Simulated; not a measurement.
# Mg on Mo(110): change of the work function, part 3 of 4

How does Mg on the hollow site change the work function of Mo(110) as the layer fills?

Plane-wave DFT, PBE, built-in PAW.

So far, work function, upper face (eV): step 2 (the clean slab) 4.60; step 3 (37 atoms, coverage 0.111 ML, cell 3x3) 3.66.

## (4) The covered slab, k-mesh 6×6×1, coverage 0.25 ML

System of this step: Mg/Mo(110). The cell holds 17 atoms: 16 Mo and 1 Mg. Its edges and angles: a = 5.456 Å, b = 5.456 Å, c = 27.257 Å, α = 90.0°, β = 90.0°, γ = 70.5°. Vacuum lies along c.

Another coverage, to see how the dipoles act on each other as their distance changes.

Input file input.yaml:

```yaml
crystal:
  lattice:
    - [4.4547727214, -3.15, 0.0]
    - [4.4547727214, 3.15, 0.0]
    - [0.0, 0.0, 27.2572421875]
  atoms:
    - { symbol: Mo, position: [0.0, 0.0, 0.330187476] }
    - { symbol: Mo, position: [0.25, 0.25, 0.4119047071] }
    - { symbol: Mo, position: [0.0, 0.0, 0.4944376262] }
    - { symbol: Mo, position: [0.25, 0.25, 0.5731745622] }
    - { symbol: Mo, position: [0.0, 0.5, 0.330187476] }
    - { symbol: Mo, position: [0.25, 0.75, 0.4119047071] }
    - { symbol: Mo, position: [0.0, 0.5, 0.4944376262] }
    - { symbol: Mo, position: [0.25, 0.75, 0.5731745622] }
    - { symbol: Mo, position: [0.5, 0.0, 0.330187476] }
    - { symbol: Mo, position: [0.75, 0.25, 0.4119047071] }
    - { symbol: Mo, position: [0.5, 0.0, 0.4944376262] }
    - { symbol: Mo, position: [0.75, 0.25, 0.5731745622] }
    - { symbol: Mo, position: [0.5, 0.5, 0.330187476] }
    - { symbol: Mo, position: [0.75, 0.75, 0.4119047071] }
    - { symbol: Mo, position: [0.5, 0.5, 0.4944376262] }
    - { symbol: Mo, position: [0.75, 0.75, 0.5731745622] }
    - { symbol: Mg, position: [0.42, 0.42, 0.669812524] }
kpoints:
  mp_grid: { grid: [6, 6, 1] }
hamiltonian:
  xc: pbe
scf:
  occupations: { method: fermi_dirac, width: 0.1 }
  convergence: { dr2_threshold: 1.0e-08 }
efield:
  axis: 3
  dipole_correction: true
  ramp_position: 0.97
  ramp_width: 0.06
relax:
  f_tol: 0.02
  max_steps: 60
  constraints: [{ sites: [0, 1, 4, 5, 8, 9, 12, 13] }]
output:
  dos: { projected: true, e_range: [-8, 4] }
  write_potential: true
  write_density: true
  volumetric_format: npy
  elf: true
```

On the command line:

```bash
$ dft run input.yaml --threads 4 --pin off --max-ram 16384MiB --backend cpu --events-out ev --progress --plain --runs-dir out
```

Numbers of over 12 decimals in the logs are rounded to 6 here.

Log:

```text
[...]
Crystal: 17 atoms, lattice volume = 764.976 Å³
Basis set: ecut = 420 eV, 14919 PW (Γ), exchange–correlation on 80×80×384 points (8 copies of the dense FFT grid, shifted against one another)
Bands: 141, of which v1, the nominal top of the filled ones, is band 117 counted from 1 (116 counted from 0)
Symmetry: 2 space group operations
[...]
k-points: 13 of 36 (time reversal used)
[...]
SCF iter   1: F=—  HF=-81210.700274 eV  |F-HF|=—  |Δ(HF+E_count)|=         —  Δρ=6.27e-3  dr2=1.10e1  ethr=1.77e-3  p=0.380 e·Å  D=8.98e-2 V/Å  ΔV_dip=-2.45 eV  dr2_dipole=7.14e0  V_vac-E_F(+/−)=2.52/4.97 eV  ⟨swp⟩=8.6  Hψ=8604  notcnv=0
[...]
SCF iter  10: F=-81210.512218 eV  HF=-81210.512218 eV  |F-HF|=2.88e-8  |Δ(HF+E_count)|=   1.26e-7  Δρ=8.08e-7  dr2=9.57e-9  ethr=4.27e-12  p=0.236 e·Å  D=5.58e-2 V/Å  ΔV_dip=-1.52 eV  dr2_dipole=2.03e-9  V_vac-E_F(+/−)=3.12/4.64 eV  ⟨swp⟩=12.0  Hψ=14162  notcnv=0
SCF 1 converged in 10 iterations: F = -81210.512218 eV  dr2 = 9.57e-9
[...]
relax step   1: F+E_penalty+E_count = -81210.51221847 eV  Δ(F+E_penalty+E_count) = +0.000e0 eV  max|allowed force component| = 8.397e-1 eV/Å  Δτ_max = 0.0000 Å  (10 SCF iters, accepted)
[...]
SCF iter  10: F=-81210.638189 eV  HF=-81210.638189 eV  |F-HF|=3.35e-9  |Δ(HF+E_count)|=   1.15e-8  Δρ=4.05e-7  dr2=2.97e-9  ethr=1.00e-12  p=0.246 e·Å  D=5.82e-2 V/Å  ΔV_dip=-1.59 eV  dr2_dipole=1.81e-12  V_vac-E_F(+/−)=3.04/4.63 eV  ⟨swp⟩=10.6  Hψ=12984  notcnv=0
SCF 2 converged in 10 iterations: F = -81210.638189 eV  dr2 = 2.97e-9
relax step   2: F+E_penalty+E_count = -81210.63818868 eV  Δ(F+E_penalty+E_count) = -1.260e-1 eV  max|allowed force component| = 5.922e-1 eV/Å  Δτ_max = 0.1663 Å  (10 SCF iters, accepted)
SCF iter   1: F=—  HF=-81210.726138 eV  |F-HF|=—  |Δ(HF+E_count)|=         —  Δρ=2.85e-3  dr2=3.46e-1  ethr=1.43e-3  p=0.246 e·Å  D=5.82e-2 V/Å  ΔV_dip=-1.59 eV  dr2_dipole=7.40e-2  V_vac-E_F(+/−)=3.06/4.65 eV  ⟨swp⟩=4.8  Hψ=4038  notcnv=0
[...]
SCF iter  10: F=-81210.710712 eV  HF=-81210.710712 eV  |F-HF|=5.24e-9  |Δ(HF+E_count)|=   7.38e-9  Δρ=4.15e-7  dr2=3.49e-9  ethr=4.27e-12  p=0.247 e·Å  D=5.84e-2 V/Å  ΔV_dip=-1.59 eV  dr2_dipole=3.33e-11  V_vac-E_F(+/−)=3.03/4.63 eV  ⟨swp⟩=11.2  Hψ=13305  notcnv=0
SCF 3 converged in 10 iterations: F = -81210.710712 eV  dr2 = 3.49e-9
relax step   3: F+E_penalty+E_count = -81210.71071234 eV  Δ(F+E_penalty+E_count) = -7.252e-2 eV  max|allowed force component| = 2.086e-1 eV/Å  Δτ_max = 0.1950 Å  (10 SCF iters, accepted)
[...]
relax step   4: F+E_penalty+E_count = -81210.74806223 eV  Δ(F+E_penalty+E_count) = -3.735e-2 eV  max|allowed force component| = 1.345e-1 eV/Å  Δτ_max = 0.1945 Å  (10 SCF iters, accepted)
[...]
relax step   5: F+E_penalty+E_count = -81210.76950196 eV  Δ(F+E_penalty+E_count) = -2.144e-2 eV  max|allowed force component| = 5.810e-2 eV/Å  Δτ_max = 0.2000 Å  (10 SCF iters, accepted)
[...]
relax step   6: F+E_penalty+E_count = -81210.77392373 eV  Δ(F+E_penalty+E_count) = -4.422e-3 eV  max|allowed force component| = 1.146e-2 eV/Å  Δτ_max = 0.1168 Å  (9 SCF iters, accepted)
SCF iter   1: F=—  HF=-81210.773315 eV  |F-HF|=—  |Δ(HF+E_count)|=         —  Δρ=3.38e-4  dr2=1.19e-3  ethr=4.35e-6  p=0.244 e·Å  D=5.78e-2 V/Å  ΔV_dip=-1.57 eV  dr2_dipole=1.20e-6  V_vac-E_F(+/−)=3.05/4.63 eV  ⟨swp⟩=4.2  Hψ=4402  notcnv=0
[...]
SCF iter   8: F=-81210.774090 eV  HF=-81210.774090 eV  |F-HF|=1.64e-9  |Δ(HF+E_count)|=   2.78e-8  Δρ=3.36e-7  dr2=1.95e-9  ethr=4.27e-12  p=0.244 e·Å  D=5.78e-2 V/Å  ΔV_dip=-1.57 eV  dr2_dipole=7.06e-11  V_vac-E_F(+/−)=3.05/4.63 eV  ⟨swp⟩=8.7  Hψ=14795  notcnv=0
SCF 7 converged in 8 iterations: F = -81210.774090 eV  dr2 = 1.95e-9
relax step   7: F+E_penalty+E_count = -81210.77409042 eV  Δ(F+E_penalty+E_count) = -1.667e-4 eV  max|allowed force component| = 1.096e-2 eV/Å  Δτ_max = 0.0331 Å  (8 SCF iters, accepted)
[...]
SCF converged after 8 iterations
Free energy (F): -81210.774090 eV
[...]
Internal energy: -81210.293972 eV  (E = F + TS)
E sigma→0 (E₀):  -81210.534031 eV
Entropy (-TS):   -0.480118 eV (-28.242 meV/atom)
Fermi energy:    4.661015 eV
Dipole field:    D = 0.057767 V/Å  (p = 0.244213 e·Å, saw-weighted, corrected)
Work function:   Φ+ = 3.0535 eV   Φ− = 4.6281 eV
[...]
--- Forces (eV/Å), atoms counted from 1 ---
  atom   1  Mo     0.00003132     0.00000000     0.53175945
  atom   2  Mo    -0.01523736    -0.00000000    -0.46902199
  atom   3  Mo    -0.00278873    -0.00000000     0.00158939
  atom   4  Mo    -0.00093786    -0.00000000    -0.00234264
  atom   5  Mo    -0.00000248     0.00004215     0.48763374
  atom   6  Mo     0.00198253    -0.00098175    -0.55748035
  atom   7  Mo    -0.00001973    -0.00318915    -0.00032547
  atom   8  Mo    -0.00124026     0.00261542    -0.00335013
  atom   9  Mo    -0.00000248    -0.00004215     0.48763374
  atom  10  Mo     0.00198253     0.00098175    -0.55748035
  atom  11  Mo    -0.00001973     0.00318915    -0.00032547
  atom  12  Mo    -0.00124026    -0.00261542    -0.00335013
  atom  13  Mo    -0.00000779     0.00000000     0.54609693
  atom  14  Mo     0.01951606     0.00000000    -0.46962437
  atom  15  Mo    -0.00171341    -0.00000000     0.00297970
  atom  16  Mo     0.00075849     0.00000000    -0.00535249
  atom  17  Mg    -0.00104008    -0.00000000     0.01096303
  max |Σ_I F_I| component: 2.08e-5 eV/Å
--- Band table (eV; the first three rows and the last of 13) ---
  k-point 0: bands = [... 113 lower, 5.2599, 5.3255, 5.3850, 5.5595, 5.5817, 5.6132, 5.6630, 5.8440, ... 20 higher]
  k-point 1: bands = [... 113 lower, 4.9230, 5.0929, 5.2186, 5.2399, 5.2883, 5.5675, 5.6391, 5.6974, ... 20 higher]
  k-point 2: bands = [... 113 lower, 4.2076, 4.2755, 4.4545, 4.5831, 4.8896, 5.1357, 5.1661, 5.3068, ... 20 higher]
  k-point 12: bands = [... 113 lower, 3.9123, 3.9535, 3.9550, 3.9565, 3.9795, 4.1084, 4.1750, 4.5288, ... 20 higher]
--- Relaxed structure (7 steps of the walk, 7 accepted, 0 SCFs on fresh bases) ---
  F+E_penalty+E_count = -81210.77409042 eV   max|allowed force component| = 1.096e-2 eV/Å
  atoms:
    - { symbol: Mo, position: [0.0, 0.0, 0.330187] }
    - { symbol: Mo, position: [0.25, 0.25, 0.411905] }
    - { symbol: Mo, position: [8.643229331759867e-5, 8.64322933175987e-5, 0.494029] }
    - { symbol: Mo, position: [0.253980, 0.253980, 0.575340] }
    - { symbol: Mo, position: [2.7755575615628914e-17, 0.5, 0.330187] }
    - { symbol: Mo, position: [0.250000, 0.75, 0.411905] }
    - { symbol: Mo, position: [4.3823039962642696e-5, 0.500100, 0.494125] }
    - { symbol: Mo, position: [0.245974, 0.754245, 0.572985] }
    - { symbol: Mo, position: [0.5, 2.7755575615628914e-17, 0.330187] }
    - { symbol: Mo, position: [0.75, 0.250000, 0.411905] }
    - { symbol: Mo, position: [0.500100, 4.3823039962642696e-5, 0.494125] }
    - { symbol: Mo, position: [0.754245, 0.245974, 0.572985] }
    - { symbol: Mo, position: [0.5, 0.5, 0.330187] }
    - { symbol: Mo, position: [0.75, 0.75, 0.411905] }
    - { symbol: Mo, position: [0.500078, 0.500078, 0.494174] }
    - { symbol: Mo, position: [0.746244, 0.746244, 0.575354] }
    - { symbol: Mg, position: [0.500320, 0.500320, 0.656764] }
```

Wall time 7 min (4 threads of Intel Xeon Platinum 8259CL at 2.50GHz (Skylake/Cascade Lake), shared host); peak memory 3.1 GiB; 25 min of CPU time.

Relaxation path:

| step | energy less that of the first step (eV) | largest force component (eV/Å) |
| --- | --- | --- |
| 1 | 0.0000 | 0.8397 |
| 2 | -0.1260 | 0.5922 |
| 3 | -0.1985 | 0.2086 |
| 4 | -0.2358 | 0.1345 |
| 5 | -0.2573 | 0.0581 |
| 6 | -0.2617 | 0.0115 |
| 7 | -0.2619 | 0.0110 |

Forces are held to the 2 operations that the run works with; a distortion that breaks them can't arise in this run.

The atoms that moved most (Å):

| atom | dx | dy | dz | length |
| --- | --- | --- | --- | --- |
| Mg17 | 0.716 | 0.000 | -0.356 | 0.799 |
| Mo4 | 0.035 | 0.000 | 0.059 | 0.069 |
| Mo16 | -0.033 | 0.000 | 0.059 | 0.068 |
| Mo8 | 0.001 | 0.026 | -0.005 | 0.027 |
| Mo12 | 0.001 | -0.026 | -0.005 | 0.027 |
| Mo3 | 0.001 | 0.000 | -0.011 | 0.011 |
| Mo7 | 0.001 | 0.000 | -0.009 | 0.009 |
| Mo11 | 0.001 | 0.000 | -0.009 | 0.009 |

Final coordinates:

```xyz
17
Lattice="4.4548 -3.1500 0.0000 4.4548 3.1500 0.0000 0.0000 0.0000 27.2572" Properties=species:S:1:pos:R:3
Mo    0.0000    0.0000    9.0000
Mo    2.2274    0.0000   11.2274
Mo    0.0008    0.0000   13.4659
Mo    2.2628    0.0000   15.6822
Mo    2.2274    1.5750    9.0000
Mo    4.4548    1.5750   11.2274
Mo    2.2280    1.5752   13.4685
Mo    4.4557    1.6011   15.6180
Mo    2.2274   -1.5750    9.0000
Mo    4.4548   -1.5750   11.2274
Mo    2.2280   -1.5752   13.4685
Mo    4.4557   -1.6011   15.6180
Mo    4.4548    0.0000    9.0000
Mo    6.6822    0.0000   11.2274
Mo    4.4555    0.0000   13.4698
Mo    6.6487    0.0000   15.6826
Mg    4.4576    0.0000   17.9016
```

Numbers from this step:

* energy at zero smearing: -81210.5340 eV
* work function, upper face: 3.053 eV
* work function, lower face: 4.628 eV
* dipole along the normal: 0.2442 e·Å
* step between the vacuum levels: -1.575 eV

The density of states has structure finer than the step of the table below, so its rows give means over 0.25 eV, whole bins alone (the curve runs from -8 to 1.44 eV). Peaks (eV: height): -3.670: 27.6, -2.890: 33.9, -2.710: 33.1, -2.560: 27.6, -2.470: 28.0, -2.020: 28.0, 0.960: 28.0.

Table of density of states by energy, zero at the Fermi level; means over each step:

| energy (eV) | density of states (states/eV a cell) |
| --- | --- |
| -7.00 | 0 |
| -6.75 | 0.236 |
| -6.50 | 0.916 |
| -6.25 | 0.921 |
| -6.00 | 1.02 |
| -5.75 | 1.10 |
| -5.50 | 2.09 |
| -5.25 | 2.60 |
| -5.00 | 7.41 |
| -4.75 | 15.2 |
| -4.50 | 17.1 |
| -4.25 | 16.7 |
| -4.00 | 18.8 |
| -3.75 | 25.1 |
| -3.50 | 19.1 |
| -3.25 | 20.7 |
| -3.00 | 24.3 |
| -2.75 | 24.2 |
| -2.50 | 21.2 |
| -2.25 | 22.5 |
| -2.00 | 19.5 |
| -1.75 | 22.5 |
| -1.50 | 23.2 |
| -1.25 | 19.8 |
| -1.00 | 15.2 |
| -0.75 | 14.3 |
| -0.50 | 13.8 |
| -0.25 | 13.8 |
| 0.00 | 14.2 |
| 0.25 | 17.9 |
| 0.50 | 19.4 |
| 0.75 | 21.5 |
| 1.00 | 25.4 |
| 1.25 | 24.4 |

Projected DOS per atom over height of the atomic layer and energy from the Fermi level. Layers: Mo4 Mo4 Mo4 Mo4 Mg from below.

Ten even steps from '_' (0.00 states/eV) to '@' (1.77 states/eV), each cell a mean:
```
##%%%%##::
%%######::
%%++==**..
**----**..
**::::++..
**::--**..
@@====%%..
@@****%%__
%%****%%::
%%######..
++@@@@##..
**##****__
**%%####__
--%%%%--__
::####::__
__....____
__________
__________
__________
__________
__________
__________
```
Columns: height of the atomic layer (Å) from 9 to 17.9; rows upwards: energy from the Fermi level (eV) from -7.96 to 1.45.

Electrostatic potential energy in the ca plane at fractional y = 0.500, with atoms of Mo and Mg within 0.2 Å of it. With pseudopotentials it is smooth inside the atoms' cores, unlike the true potential.

Ten even steps from '0' (-71 eV) to '9' (9 eV), each cell a mean:
```
00279999998300158999999999999999999999999999
33689999998643479999999999999999999999999999
77899999999877899999999999999999999999999999
88999999999998999999999999999999999999999999
77899999999877899999999988899999999999999999
33589999998633479999999875689999999999999999
00279999998300158999999730278999999999999999
00269999997300058999999720168999999999999999
11479999998511269999999853478999999999999999
56789999999865689999999987889999999999999999
88999999999988899999999999999999999999999999
88999999999988899999999999999999999999999999
55789999999765689999999999999999999999999999
11479999998511269999999999999999999999999999
00269999997300058999999999999999999999999999
```
Columns run along c (16.0 Å, from fractional 0.32 to 0.91 of the cell; values clipped at the 3rd and 97th percentile), rows up along a (5.5 Å). Atoms in or near the plane, at fractional coordinates: Mo at (0.33, 0.00), Mo at (0.49, 0.00), Mo at (0.33, 0.50), Mo at (0.49, 0.50), Mg at (0.66, 0.50).

Valence density in the ca plane at fractional y = 0.500, with atoms of Mo and Mg within 0.2 Å of it. It is the smooth field of the valence electrons, not physical close to the nuclei.

Ten steps, logarithmic in the rise over the least value, from '0' (0 e/Å³) to '9' (24 e/Å³), each cell a mean:
```
77531111112567642111110000000000000000000000
55421111111355421111110000000000000000000000
33211111111223211111110000000000000000000000
22111111111112111112111000000000000000000000
33211111111223211111111100000000000000000000
55421111111355421111111134300000000000000000
77531111112567642111111279720000000000000000
77631111112577642111111289830000000000000000
66521111112466531111111157510000000000000000
44311111111244321111111111100000000000000000
22111111111122211112111000000000000000000000
22111111111122211112111000000000000000000000
44311111111244321111110000000000000000000000
66521111112466531111110000000000000000000000
77631111112577642111110000000000000000000000
```
Columns run along c (16.0 Å, from fractional 0.32 to 0.91 of the cell), rows up along a (5.5 Å). Atoms in or near the plane, at fractional coordinates: Mo at (0.33, 0.00), Mo at (0.49, 0.00), Mo at (0.33, 0.50), Mo at (0.49, 0.50), Mg at (0.66, 0.50).

ELF in the ca plane at fractional y = 0.500, with atoms of Mo and Mg within 0.2 Å of it. It is the smooth field of the valence electrons, not physical close to the nuclei.

Values, 8 rows by 16 columns, each cell a mean:
```
0.64 0.35 0.32 0.33 0.59 0.47 0.34 0.34 0.37 0.25 0.11 0.03 0.00 0.00 0.00 0.00
0.33 0.37 0.30 0.39 0.32 0.32 0.35 0.36 0.53 0.55 0.51 0.23 0.04 0.00 0.00 0.00
0.41 0.34 0.30 0.36 0.37 0.32 0.35 0.38 0.38 0.16 0.56 0.61 0.17 0.01 0.00 0.00
0.61 0.38 0.35 0.34 0.60 0.52 0.35 0.39 0.26 0.34 0.35 0.76 0.28 0.03 0.00 0.00
0.64 0.35 0.32 0.33 0.59 0.47 0.34 0.39 0.26 0.30 0.39 0.73 0.26 0.02 0.00 0.00
0.33 0.37 0.30 0.39 0.32 0.32 0.35 0.38 0.48 0.27 0.62 0.52 0.12 0.01 0.00 0.00
0.41 0.34 0.30 0.36 0.37 0.32 0.34 0.35 0.49 0.49 0.37 0.14 0.02 0.00 0.00 0.00
0.61 0.38 0.35 0.34 0.60 0.51 0.35 0.35 0.34 0.19 0.07 0.01 0.00 0.00 0.00 0.00
```
Columns run along c (16.0 Å, from fractional 0.32 to 0.91 of the cell), rows up along a (5.5 Å). Atoms in or near the plane, at fractional coordinates: Mo at (0.33, 0.00), Mo at (0.49, 0.00), Mo at (0.33, 0.50), Mo at (0.49, 0.50), Mg at (0.66, 0.50).

The relaxation took 7 steps and lowered the energy by 0.26 eV; the largest force on the free atoms ends at 0.011 eV/Å.

By hand: a sheet of dipoles makes a step −p/(ε₀A) in the electron's potential. With e/ε₀ = 180.95 V·Å, p = 0.2442 e·Å and A = 28.07 Å², that is −180.95 × (0.2442) / 28.07 = -1.575 eV, and the two vacuum levels of the run differ by -1.575 eV.

The covered face has 3.05 eV, -1.54 eV against the clean one; the bare back face has moved by -0.07 eV, a measure of how thin the slab is.

[end of part 3 of 4]

[Logs are printed without paths, hosts, clocks, repeated set-up lines and the standing remarks that a program may print on its own settings, such as how far it seeks lower states.]

[Hosts, paths, dates, database ids (printed as entryN), source tags and the programs' standing remarks are cut or masked in the printed files.]

[Maps of the electrostatic potential energy from the program leave out the sawtooth potential of an applied field or a dipole correction, so their vacuum need not be flat; planar profiles and work functions include it.]

[The density of states shown here was stored with 400 of the rows of the run's finer table, so its peaks can read low, often by over a quarter, or be missed, and its means over a window can be off by a tenth or more.]
